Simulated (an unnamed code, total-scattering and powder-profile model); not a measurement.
**Cell from a noisy scan: MgPbO2**

Simulated profile: kinematic lines, pseudo-Voigt shape with a Gaussian part from the instrument and a Lorentzian part 0.9λ/(D cos θ) + 4ε tan θ from the sample; no absorption or asymmetry.

Set-up: Cu Kα1+Kα2 X-rays, λ = 1.5406 Å (Kα1); 10° to 60° in steps of 0.01°; instrument width H² = U tan²θ + V tan θ + W with U = 0.0292, V = -0.00199, W = 0.00551 deg²; strongest peak 100000 counts, Poisson noise, background 1 % of it at low angle. The phase is pure MgPbO2. A made-up structure: cell and coordinates come from a PBEsol relaxation of a made-up starting structure. Peaks picked from the smoothed scan:

| 2θ (°) | height | FWHM (°) |
| --- | --- | --- |
| 13.997 | 100.0 | 0.157 |
| 28.203 | 28.2 | 0.207 |
| 30.095 | 53.0 | 0.218 |
| 33.331 | 73.5 | 0.233 |
| 41.708 | 36.0 | 0.272 |
| 42.865 | 3.6 | 0.236 |
| 53.362 | 21.5 | 0.434 |
| 55.525 | 8.4 | 0.336 |
| 58.311 | 1.9 | 0.355 |

Picked widths are read at half the prominence, so those of peaks with close neighbours or at the end of the range are artefacts. Each line has a Kα2 partner, which isn't picked apart here.

Q: What cell do the peaks give, and how far can it be trusted?

On hexagonal axes (1/d² = 4(h² + hk + k²)/(3a²) + l²/c²) the peaks free of neighbours at other d are 13.997° = 001, 28.203° = 002, 30.095° = 100, 33.331° = 101, 41.708° = 102, 42.865° = 003, 55.525° = 111, 58.311° = 004. Least squares on the picked positions gives a = 3.4264 Å, c = 6.3243 Å, r.m.s. 0.0035° in 2θ. The other picked peaks are weak, overlap or lie at the end of the range, and are left out of the fit. Where Kα1 and Kα2 aren't resolved the maximum lies above the Kα1 position, which biases the cell low.

The simulation used a = 3.4278 Å, c = 6.3268 Å in P3m1, with crystallites of 100 nm and microstrain 0.001; 10 lines above 0.2 % of the strongest lie in the range and 9 maxima were picked. The fitted edges miss the true ones by up to 0.0026 Å.

In the true structure no condition holds for general hkl: the lattice is primitive. The space group sets no further condition on zones or rows. Absences alone leave P3, P-3, P312, P321, P3m1, P31m, P-31m, P-3m1, P6, P-6, P6/m, P622, P6mm, P-6m2, P-62m and P6/mmm; intensities must choose among them.

Run time: 13 s on 4 threads of Arm Neoverse V2, shared host (unnamed code, cell relaxation, PBEsol, MgPbO2, 4 atoms, k-mesh 8×8×5, cutoff 420 eV).

[A formula made up here can match a known compound.]
